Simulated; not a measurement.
# BiCl (built on the sites of a database entry of InCl): phonons and vibrational spectra

The cell of BiCl (built on the sites of a database entry of InCl) is at rest. What are its phonons? After the zone centre comes a 2×2×2 q mesh on a 12×12×12 k mesh.

Method: DFT PBE+D3(BJ), scalar-relativistic, plane waves, PAW.

The structure was built from a prototype and need not be the compound's stable phase.

## Step 1: The structure

The structure is orthorhombic, space group Cmcm (No. 63). The conventional cell has a = 5.005 Å, b = 12.866 Å, c = 3.512 Å, α = 90.00°, β = 90.00°, γ = 90.00°. Nearest to Bi lie 4 Cl at 3.08 Å and 2 Bi at 3.13 Å. Cl has 4 Bi at 3.08 Å nearest. Farther neighbours and most contacts between anions are not listed.

## Step 2: Zone-centre response

The cell comes from relaxations at this level that are not shown. The zone centre comes first: it holds the modes that light can see, as far as symmetry allows. No field response is asked, since the mesh shows no gap.

The input, input.yaml:

```yaml
crystal:
  lattice:
    - [2.5025059948, -6.4328910364, 0.0]
    - [2.5025059948, 6.4328910364, 0.0]
    - [0.0, 0.0, 3.5121800591]
  atoms:
    - { symbol: Bi, position: [0.3994189981, 0.6005810019, 0.75] }
    - { symbol: Bi, position: [0.6005810019, 0.3994189981, 0.25] }
    - { symbol: Cl, position: [0.867677037, 0.132322963, 0.25] }
    - { symbol: Cl, position: [0.132322963, 0.867677037, 0.75] }
kpoints:
  mp_grid: { grid: [12, 12, 12] }
hamiltonian:
  xc: pbe
  dispersion: d3bj
scf:
  occupations: { method: methfessel_paxton, width: 0.2 }
output:
  eigenvalues: true
phonons:
  method: dfpt
```

On the command line:

```bash
> dft run input.yaml --threads 4 --pin off --max-ram 14336MiB --backend cpu --events-out ev --progress --plain --runs-dir out
```

Numbers of over 12 decimals in the logs are rounded to 6 here.

The program printed:

```text
zone centre: on kpoints.mp_grid the ground state, and the responses unless they are solved on pairs of k-points, stand on 301 of the mesh's 1728 k-points, reduced under 4 symmetry operations, with k and −k counted as one. Each operation leaves every solved displacement unchanged or reverses it
Engine: dft, x86_64-unknown-linux-gnu
Pseudopotentials: kind: paw
Pseudopotential: Bi, paw, valence charge 15, recommended cutoff 420 eV (normal), Bi.paw
Pseudopotential: Cl, paw, valence charge 7, recommended cutoff 420 eV (normal), Cl.paw
Functional definition: PBE
  parameter kappa = 0.804
  parameter beta = 0.066725
  exchange = pbe_x(kappa = kappa, mu = beta*pi^2/3)
  correlation = pbe_c(beta = beta)
Crystal: 4 atoms, lattice volume = 113.081 Å³
Basis set: ecut = 420 eV, 2227 PW (Γ), exchange–correlation on 96×96×48 points (8 copies of the dense FFT grid, shifted against one another)
Bands: 27, of which v1, the nominal top of the filled ones, is band 22 counted from 1 (21 counted from 0)
Symmetry: 8 space group operations
k-points: 301 of 1728 (irreducible under 4 space group operations, time reversal used)
Non-local potential: Bi, projectors of the file, l = 0: 2, l = 1: 2, l = 2: 2, l = 3: 2
Non-local potential: Cl, projectors of the file, l = 0: 2, l = 1: 2, l = 2: 2
PAW form: soft (Blöchl's): semilocal exchange-correlation on the pseudo side does not see the compensation charge
PAW one-centre angular grid: Bi, 590 points (default); XC on 64 Gauss nodes
PAW one-centre angular grid: Cl, 110 points (default); XC on 64 Gauss nodes
Initial density: superposition of atomic densities (neutral atoms: chi_scale 0, normalization atom), corrected by the library's trained network
Initial wavefunctions: pseudopotential atomic-orbital guess
Functional: x = pbe(κ = 0.804, μ = 0.219515), c = pbe(β = 0.066725)
SCF iter   1: F=—  HF=-26954.908452 eV  |F-HF|=—  |Δ(HF+E_count)|=         —  Δρ=2.46e-3  dr2=1.58e-2  ethr=1.77e-3  ⟨swp⟩=6.8  Hψ=38127  notcnv=0
preconditioner: auto → LDOS  [metal: Δε(μ)=0.004 eV  Ē_g=9.385 eV  σ=0.200 eV  W_gap=0.02  n_scr=26 (ndim 8)  ℏωp=17.1 eV  f_vac=0.013  D(μ)=2.60/eV (n_scr^D=18)  β→1.0]
SCF iter   2: F=—  HF=-26954.905234 eV  |F-HF|=—  |Δ(HF+E_count)|=   3.22e-3  S|Δr|=    0.00e0  Δρ=1.96e-3  dr2=8.21e-3  ethr=3.58e-5  ⟨swp⟩=2.0  Hψ=17199  notcnv=0
SCF iter   3: F=—  HF=-26954.903316 eV  |F-HF|=—  |Δ(HF+E_count)|=   1.92e-3  S|Δr|=    0.00e0  Δρ=3.79e-4  dr2=3.97e-4  ethr=1.87e-5  ⟨swp⟩=2.0  Hψ=14701  notcnv=0
SCF iter   4: F=—  HF=-26954.903269 eV  |F-HF|=—  |Δ(HF+E_count)|=   4.69e-5  S|Δr|=    0.00e0  Δρ=9.76e-5  dr2=1.91e-5  ethr=9.03e-7  ⟨swp⟩=3.0  Hψ=15821  notcnv=0
SCF iter   5: F=—  HF=-26954.903275 eV  |F-HF|=—  |Δ(HF+E_count)|=   6.45e-6  S|Δr|=    0.00e0  Δρ=3.96e-5  dr2=1.89e-6  ethr=4.35e-8  ⟨swp⟩=2.0  Hψ=14699  notcnv=0
SCF iter   6: F=—  HF=-26954.903273 eV  |F-HF|=—  |Δ(HF+E_count)|=   2.32e-6  S|Δr|=    0.00e0  Δρ=8.55e-6  dr2=9.95e-8  ethr=4.30e-9  ⟨swp⟩=2.0  Hψ=14693  notcnv=0
SCF iter   7: F=—  HF=-26954.903273 eV  |F-HF|=—  |Δ(HF+E_count)|=   5.26e-8  S|Δr|=    0.00e0  Δρ=2.62e-6  dr2=8.25e-9  ethr=2.26e-10  ⟨swp⟩=3.0  Hψ=16014  notcnv=0
SCF iter   8: F=—  HF=-26954.903273 eV  |F-HF|=—  |Δ(HF+E_count)|=  3.02e-10  S|Δr|=    0.00e0  Δρ=8.85e-7  dr2=9.80e-10  ethr=1.87e-11  ⟨swp⟩=2.0  Hψ=14695  notcnv=0
SCF iter   9: F=—  HF=-26954.903273 eV  |F-HF|=—  |Δ(HF+E_count)|=  1.86e-10  S|Δr|=    0.00e0  Δρ=2.14e-7  dr2=4.89e-11  ethr=2.23e-12  ⟨swp⟩=2.0  Hψ=14700  notcnv=0
SCF iter  10: F=-26954.903273 eV  HF=-26954.903273 eV  |F-HF|=1.09e-11  |Δ(HF+E_count)|=  1.82e-11  S|Δr|=    0.00e0  Δρ=4.40e-8  dr2=1.52e-12  ethr=1.00e-12  ⟨swp⟩=7.3  Hψ=41333  notcnv=0
SCF 1 converged in 10 iterations: F = -26954.903273 eV  dr2 = 1.52e-12
  greatest PAW one-centre occupation: 0.989 electrons in one spin orbital (limit 2), on the Bi atom at site 1 (counted from 0), in its partial waves of l = 2
DFPT response loops at Γ: preconditioner auto → Kerker (q_TF=auto, 2.331 Å⁻¹) (partly filled bands, converged f_vac=0.015); β = 1.00, the filter's whole step (`scf.mixing.beta` (0.50) is not read by the response loops under this deck's `scf.mixing.preconditioner`; to damp them name `kerker` or `kerker_dos`, under which they read `scf.mixing.beta`, and type it under 1.00, their step now; both keys bind the ground state too); Broyden in place of MSR1
SCF converged after 10 iterations
Stability not checked: this state was not tested for a lower state beside it, because cold or Methfessel-Paxton smearing, or corrected tetrahedra, fill the levels in a way that the test cannot read (fill_not_monotonic; see scf.lower_state_search)
Free energy (F): -26954.903273 eV
Harris-Foulkes:  -26954.903273 eV  (|F-HF|=1.09e-11)
Internal energy: -26954.895206 eV  (E = F + TS)
E sigma→0 (E₀):  -26954.901256 eV
Entropy (-TS):   -0.008067 eV (-2.017 meV/atom)
Fermi energy:    8.317861 eV
Step filling:    the computed levels leave a gap of 0.0008 eV = 0.0 smearing widths at the electron count; against every level under it full and every level over it empty, smearing changes F+E_penalty+E_count by -5.225 meV and its σ→0 estimate by -3.209 meV
--- Per-component energies (eV) ---
  E_band       = -265.824926
  E_kinetic    = 924.938273
  E_local      = -3683.076324  (includes V_loc(G=0)·N_el)
  E_nonlocal   = 1178.391092
  E_hartree    = 1205.543715
  E_xc         = -517.087712
  E_vxc        = -532.560291  (∫ρ·V_xc dr)
  E_paw        = -22643.591660  (= ΣΔE_a)
  E_vpaw       = -564.604386  (= ΣTr[D̂ρ^β])
  E_aug_tail   = -0.000685  (compensation charges beyond the density's cutoff)
  E_ewald      = -3418.680352
  E_disp       = -1.331553  (pairwise vdW)
  E_smearing   = -0.008067  (= −TS)
  E_closure    = 0.000000  (closes the sum)
  Σ components = -26954.903273   (vs F -26954.903273, Δ=0.00e0)
--- Band table (eV; the first three rows and the last of 301) ---
  k-point 0: bands = [... 18 lower, 5.2464, 5.3932, 7.1261, 9.5650, 10.5390, 11.0437, 11.4568, 12.9080, ... 1 higher]
  k-point 1: bands = [... 18 lower, 5.2358, 5.2777, 7.2141, 9.4788, 9.5149, 11.2125, 11.5536, 12.0382, ... 1 higher]
  k-point 2: bands = [... 18 lower, 4.8727, 5.2777, 7.4207, 8.1433, 9.2231, 10.5216, 10.5804, 11.6849, ... 1 higher]
  k-point 300: bands = [... 18 lower, 4.7954, 4.7954, 5.3481, 5.3481, 8.0839, 8.0839, 9.4146, 9.4146, ... 1 higher]
--- Phonons (Γ-DFPT): 6 representative perturbations + reference, on 301 of 1728 k-points (Σ response iterations 18) ---
  k mesh reduced under 4 symmetry operations, with k and −k counted as one. Each operation leaves every solved displacement unchanged or reverses it
  ASR residual: 5.420e-5 → 0.000e0 eV/Å²; symmetrization residual: 1.202e-5 eV/Å²
  pairwise dispersion correction: d3bj (s6 = 1.0, s8 = 0.7875, a1 = 0.4289, a2_bohr = 4.4407), with the weights of each atom's references fixed at the reference crystal's, and the forces and stress that the weights' published response gives there kept as a pressure on the atom's counted neighbours (hamiltonian.dispersion)
  ASR residual per site (eV/Å²): 9.24e-6 9.24e-6 5.42e-5 5.42e-5
  Γ frequencies (cm⁻¹): -47.17 -45.09 0.00 0.00 0.00 13.20 56.85 73.93 78.84 107.84 119.59 120.14
  non-analytic LO–TO correction: not included (Born effective charges unavailable; polar crystals: no LO–TO splitting at Γ)
```

The job ended after 2.1 min (4 threads of Intel Xeon Platinum 8223CL at 3.00GHz (Skylake/Cascade Lake), shared host; peak memory 3.3 GiB).

Numbers from this step:

```yaml
volume_per_atom: 28.27 Å³
gap_on_the_k_mesh: 0 eV
sum_rule_residual_before_enforcement: 5.42e-5 eV/Å²
point_group: mmm
highest_optical_mode_at_the_zone_centre_no_lo_to_term: 120.1 cm⁻¹
lowest_optical_zone_centre_mode: -47.17 cm⁻¹
```

Patterns of degenerate modes are one choice out of their space. The modes at Γ (shares of kinetic energy by element, %) (negative means imaginary):

| mode | frequency (cm⁻¹) | symmetry | Bi % | Cl % |
| --- | --- | --- | --- | --- |
| 1 | -47.2 | B1u | 15 | 85 |
| 2 | -45.1 | B3g | 1 | 99 |
| 3 | 0.0 | acoustic | 85 | 15 |
| 4 | 0.0 | acoustic | 86 | 14 |
| 5 | 0.0 | acoustic | 85 | 15 |
| 6 | 13.2 | B1g | 58 | 42 |
| 7 | 56.9 | B3g | 99 | 1 |
| 8 | 73.9 | B1g | 42 | 58 |
| 9 | 78.8 | B2u | 15 | 85 |
| 10 | 107.8 | Ag | 41 | 59 |
| 11 | 119.6 | Ag | 59 | 41 |
| 12 | 120.1 | B3u | 15 | 85 |

Displacements in mode 1 (-47.2 cm⁻¹), the largest set to 1:
```
Bi1  0.00  0.00 -0.17
Bi2  0.00  0.00 -0.17
Cl3  0.00  0.00  1.00
Cl4  0.00  0.00  1.00
```

Displacements in mode 9 (78.8 cm⁻¹), the largest set to 1:
```
Bi1  0.00 -0.17  0.00
Bi2  0.00 -0.17  0.00
Cl3  0.00  1.00  0.00
Cl4  0.00  1.00  0.00
```

Before it was imposed, the acoustic sum rule was missed by 5.4e-5 eV/Å². Small misses are needed for a sound result but don't prove that mesh and cutoff are converged. The lowest optical mode is imaginary, 47.2i cm⁻¹, so the energy falls along it.

(Part 1 of 2 ends here.)

[Logs are printed without paths, hosts, clocks, repeated set-up lines and the standing remarks that a program may print on its own settings, such as how far it seeks lower states.]

[Hosts, paths, dates, database ids (printed as entryN), source tags and the programs' standing remarks are cut or masked in the printed files.]
